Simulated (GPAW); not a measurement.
Entries from a set of simulations; values are calculated unless marked as measured.

### Work function of Sc2NS2 MXene monolayer at several levels

The cell holds 5 atoms: 2 S, 2 Sc and 1 N. Its edges and angles: a = 3.303 Å, b = 3.303 Å, c = 23.909 Å, α = 90.0°, β = 90.0°, γ = 120.0°. Vacuum lies along c.

| Item | Value |
| --- | --- |
| method | GPAW, PAW setups; slab in vacuum (and 2 further levels or steps) |
| program | GPAW 26.7.0 |
| settings of one run | mode pw, cutoff 500 eV, PBE, k mesh (12, 12), fermi-dirac smearing, smearing width 0.05 eV, nbands 160, dipole on, probe 6.8 Å, vac 9 Å |
| cost | 9 runs, 33 min in all on 1 thread of Arm Neoverse V1, shared host (the runs of this entry) |
| notes | The cell holds an odd number of electrons, so without spin polarisation it must come out metallic and without a moment, whatever its true state. The layer’s cell and atoms come from the relaxation; spin-orbit coupling and temperature are left out. |
| work function, upper and lower face | 6.800 and 6.789 eV |
| dipole along the normal | -5.7e-4 e Å |

With plane waves and PBE the work function is 6.80 eV on the upper face and 6.79 eV on the lower. Over the sound runs of the table the upper face's work function spans 6.722 (revPBE) to 7.186 eV (vdW-DF2).

[Hosts, paths, dates, database ids (printed as entryN), source tags and the programs' standing remarks are cut or masked in the printed files.]
